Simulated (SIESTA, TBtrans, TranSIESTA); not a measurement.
# Transport through C6 chain between two Ta chains (relaxed at zero bias, lead layers held), part 5 of 5

Which level of theory is enough for the transmission of C6 chain between two Ta chains (relaxed at zero bias, lead layers held)? The current runs along the third cell vector; the first and last atoms are layers of the leads.

SIESTA 5.4.2, TranSIESTA 5.4.2 and TBtrans 5.4.2; PBE, numerical atomic orbitals (DZP), PseudoDojo norm-conserving files converted to PSML; other levels are named step by step (the session's first sound run).

So far, transmission at the Fermi level: step 5 (T(E) at 0 V, case PBE, DZP) 0.617; step 7 (T(E) at 0 V, case basis SZ) 0.796; step 9 (transmission at zero bias, case basis TZP) 0.615; step 11 (transmission at zero bias, case basis DZ) 0.755; step 13 (transmission at zero bias, case basis TZP, energy shift 0.002 Ry) 0.577.

## (15) Self-consistent junction, 0 V: split = 0.3 and lead_nz = 100

This step: PBE, numerical atomic orbitals (DZP), PseudoDojo norm-conserving files converted to PSML; open system by non-equilibrium Green functions (TranSIESTA 5.4.2).

Changed here: split 0.3, lead nz 100. The split norm shapes the second zeta. The electrode was run again at this level first.

The input, DEV.fdf:

```
SystemLabel DEV
NumberOfAtoms 18
NumberOfSpecies 2
%block ChemicalSpeciesLabel
  1 73 Ta
  2 6 C
%endblock ChemicalSpeciesLabel
LatticeConstant 1.0 Ang
%block LatticeVectors
  9.000000 0.000000 0.000000
  0.000000 9.000000 0.000000
  0.000000 0.000000 36.261000
%endblock LatticeVectors
AtomicCoordinatesFormat Ang
%block AtomicCoordinatesAndAtomicSpecies
  4.500000 4.500000 1.200000 1
  4.500000 4.500000 3.600000 1
  4.500000 4.500000 6.000000 1
  4.500000 4.500000 8.400000 1
  4.500000 4.500000 10.755240 1
  4.500000 4.500000 12.956132 1
  4.500000 4.500000 14.912199 2
  4.500000 4.500000 16.183285 2
  4.500000 4.500000 17.499808 2
  4.500000 4.500000 18.761199 2
  4.500000 4.500000 20.077736 2
  4.500000 4.500000 21.348830 2
  4.500000 4.500000 23.304830 1
  4.500000 4.500000 25.505713 1
  4.500000 4.500000 27.861000 1
  4.500000 4.500000 30.261000 1
  4.500000 4.500000 32.661000 1
  4.500000 4.500000 35.061000 1
%endblock AtomicCoordinatesAndAtomicSpecies
XC.Functional GGA
XC.Authors PBE
PAO.BasisSize DZP
PAO.EnergyShift 0.01 Ry
PAO.SplitNorm 0.3
Mesh.Cutoff 300 Ry
ElectronicTemperature 300 K
Spin non-polarized
MaxSCFIterations 200
SCF.MustConverge true
SCF.DM.Tolerance 0.002
SCF.H.Tolerance 0.03 eV
TS.SCF.DM.Tolerance 0.0001
TS.SCF.H.Tolerance 2.205e-04 Ry
SCF.Mixer.Method Pulay
SCF.Mixer.Weight 0.1
SCF.Mixer.History 10
WriteMullikenPop 1
%block kgrid.MonkhorstPack
  1 0 0 0.0
  0 1 0 0.0
  0 0 5 0.0
%endblock kgrid.MonkhorstPack
%block TS.Elecs
  Left
  Right
%endblock TS.Elecs
%block TS.Elec.Left
  HS ELEC.TSHS
  DM-init bulk
  chemical-potential Left
  semi-inf-direction -A3
  electrode-position 1
  bulk true
  Eta 0.0001 eV
  Out-of-core true
  tbt.Out-of-core false
%endblock TS.Elec.Left
%block TS.Elec.Right
  HS ELEC.TSHS
  DM-init bulk
  chemical-potential Right
  semi-inf-direction +A3
  electrode-position end -1
  bulk true
  Eta 0.0001 eV
  Out-of-core true
  tbt.Out-of-core false
%endblock TS.Elec.Right
%block TS.ChemPots
  Left
  Right
%endblock TS.ChemPots
%block TS.ChemPot.Left
  mu V/2
  contour.eq
    begin
      C-Left
      T-Left
    end
%endblock TS.ChemPot.Left
%block TS.Contour.C-Left
  part circle
  from -90.0 eV + V/2 to -10 kT + V/2
  points 40
  method g-legendre
%endblock TS.Contour.C-Left
%block TS.Contour.T-Left
  part tail
  from prev to inf
  points 10
  method g-fermi
%endblock TS.Contour.T-Left
%block TS.ChemPot.Right
  mu -V/2
  contour.eq
    begin
      C-Right
      T-Right
    end
%endblock TS.ChemPot.Right
%block TS.Contour.C-Right
  part circle
  from -90.0 eV - V/2 to -10 kT - V/2
  points 40
  method g-legendre
%endblock TS.Contour.C-Right
%block TS.Contour.T-Right
  part tail
  from prev to inf
  points 10
  method g-fermi
%endblock TS.Contour.T-Right
TS.Elecs.Neglect.Principal true
TS.Contours.Eq.Pole 2.5 eV
%block TS.Contours.nEq
  neq
%endblock TS.Contours.nEq
%block TS.Contour.nEq.neq
  part line
  from -|V|/2 - 5 kT to |V|/2 + 5 kT
  delta 0.02 eV
  method mid-rule
%endblock TS.Contour.nEq.neq
SaveElectrostaticPotential true
DM.UseSaveDM true
SolutionMethod transiesta
TS.Voltage 0 eV
TS.SCF.dQ.Converge false
TS.Contours.nEq.Eta 0.005 eV
```

Run with:

```sh
$ OMP_NUM_THREADS=1 mpirun -n 4 siesta DEV.fdf > dzp.v0.scf0.out
```

What it wrote:

```text
[...]
initatomlists: Number of atoms, orbitals, and projectors:     18   306   432
siesta: k-grid: Number of k-points = 3
ts: Voltage                                         =    0.0000 Volts
Attempting to read DM, EDM from TSDE file... Failed...
Attempting to read DM from file... Failed...
InitMesh: MESH = 96 x 96 x 384 = 3538944
[...]
iscf     Eharris(eV)        E_KS(eV)     FreeEng(eV)     dDmax    Ef(eV) dHmax(eV)
[...]
ts-scf:   14   -26915.518758   -26915.538649   -26915.538649  0.000380 -3.082434  0.009402
[...]
ts-q:    75.222    50.764     1.038    50.764     1.038  0.623E-01
ts-scf:   17   -26915.527208   -26915.528549   -26915.528549  0.000084 -3.082434  0.000831
[...]
SCF Convergence by DM+H criterion
max |DM_out - DM_in|         :     0.0000842894
max |H_out - H_in|      (eV) :     0.0008307051
     Q(TS) - Q(dev)          :     0.0622546717
SCF cycle converged after 17 iterations
Total charge                  [Q]  :    180.06225
Excess charge                [dQ]  :  6.22547E-02
siesta:         Total =  -22155.668916
siesta:         Fermi =      -3.082434
dhscf: Vacuum level (max, mean) =    1.128957    0.286830 eV
Job completed
```

The job ended after 44 s (4 MPI ranks of Arm Neoverse V1, shared host; peak memory 1.2 GiB).

The open region is not held to a fixed charge; it ends 0.062 electron over neutrality, which can shift levels. The largest force on an atom between the electrode layers and over 3 Å from them is 1.6 eV/Å.

## (16) Transmission at zero bias: split = 0.3 and lead_nz = 100

This step: PBE, numerical atomic orbitals (DZP), PseudoDojo norm-conserving files converted to PSML; open system by non-equilibrium Green functions (TBtrans 5.4.2).

The input, TBT.fdf:

```
TS.Voltage 0 eV
%block TBT.k
  1 0 0 0.0
  0 1 0 0.0
  0 0 1 0.0
%endblock TBT.k
%block TBT.Contour.line
  from -2.0125 eV to 2.0125 eV
  delta 0.025 eV
  method mid-rule
%endblock TBT.Contour.line
TBT.T.Bulk true
TBT.DOS.Gf true
TBT.T.Eig 3
TBT.Elecs.Eta 0.0001 eV
TBT.DOS.A true
TBT.Current.Orb true
%include DEV.fdf
```

Run with:

```sh
$ OMP_NUM_THREADS=1 mpirun -n 4 tbtrans TBT.fdf > dzp.v0.tbt0.out
```

What it wrote:

```text
[set-up: chosen lines alone; mixer, timer, moment and ruler lines and repeats of a warning are left out throughout]
                           *  WELCOME TO TBtrans  *
reinit: Reading from file TBT.fdf
reinit: System Label: DEV
tbt: Number of transport k-points = 1
tbt: Electronic temperature (reference)             =  300.0000 K
tbt: No applied bias
tbt:           >> Electrodes <<
tbt: >> Left
tbt:   Chemical shift                               =    0.000000 eV
tbt:   Electronic temperature                       =  300.000000 K
[...]
tbt:   Electronic temperature                       =  300.000000 K
tbt:   Electrode self-energy imaginary Eta          =  0.1000E-03 eV
ts:              >> TBtrans contour <<
 Left principal cell is perfect!
 Right principal cell is perfect!
Region (10): [A]-device
  [ 5 -- 14 ]
  [ 1 -- 4 ]
  [ 5 -- 8 ]
  [ 15 -- 18 ]
  [ 11 -- 14 ]
Region (3): [TRI] device region
tbt: [memory] sum of electrode and sparse: 1.521 MB
tbt: Estimated file size of DEV.TBT.nc: 8.446 MB
[...]
Currents (ensure entire Fermi function window):
Left -> Right, V [V] / I [A]:  0.00000     V /  0.00000     A
Left -> Right, V [V] / P [W]:  0.00000     V /  0.00000     W
```

The job ended after 2.9 s (4 MPI ranks; peak memory 0.2 GiB).

One spin. Transmission against energy, zero at the Fermi level:

```
energy (eV)  transmission
     -2.000          1.72
     -1.800          1.91
     -1.650          2.00
     -1.600          1.99
     -1.400          1.73
     -1.200          1.31
     -1.000         0.973
     -0.800         0.763
     -0.600         0.646
     -0.400         0.592
     -0.200         0.586
      0.000         0.626
      0.200         0.719
      0.400         0.887
      0.600          1.16
      0.800          1.56
      1.000          1.93
      1.100          2.00
      1.200          1.95
      1.400          1.60
      1.600          1.28
      1.800          1.34
      1.875          1.83
      2.000        5.8e-6
```

The conductance is 0.627 G0, 1.4 % over that of the case PBE, DZP. The largest eigenchannels at the Fermi level pass 0.31 and 0.31.

## (17) What came out

| Item | Value |
| --- | --- |
| conductance, PBE, DZP | 0.619 G₀ |
| conductance, basis SZ | 0.798 G₀ |
| conductance, basis TZP | 0.617 G₀ |
| conductance, basis DZ | 0.756 G₀ |
| conductance, basis TZP, energy shift 0.002 Ry | 0.578 G₀ |
| conductance, split 0.3, lead nz 100 | 0.627 G₀ |
| largest force component left on a free atom in the relaxation shown, at its settings | 0.0102 eV/Å |

What this shows: The conductance is 0.619 G0 by PBE, DZP and spans 0.578 (basis TZP, energy shift 0.002 Ry) to 0.798 G0 (basis SZ) over the 5 levels of the ladder counted here; side tests aren't counted. So the choice matters moderately. In the case PBE, DZP the junction passes 10 % of what the lead's channels allow. Among rungs that give a conductance the cost spans 2.1 to 6.1 core-minutes on shared hosts, where costs within about 30 % count as alike and the number of cycles enters too; among the ladder's rungs the cheapest within 10 % of the conductance by PBE, DZP is PBE, DZP, a match at the Fermi level that need not hold over the whole curve. The open region's charge is off by over 0.1 electron in 1 of the runs shown, so levels there can be shifted. No spin polarisation was allowed, although thin structures of Ta can carry moments. The leads are evenly spaced chains of single atoms, an idealisation: real ones can dimerise or buckle, and some carry moments. Spin-orbit coupling is left out. Of the session's 20 records, 5 are not shown: repeated electrode runs and relaxations, cycles of the same form as earlier ones, some side tests of settings, or summaries that rest on unsound runs.

[Logs are printed without paths, hosts, clocks, repeated set-up lines and the standing remarks that a program may print on its own settings, such as how far it seeks lower states.]

[Hosts, paths, dates, database ids (printed as entryN), source tags and the programs' standing remarks are cut or masked in the printed files.]

[The hand estimate by Mott's formula is printed only where it lies within 25 % of the full integral.]
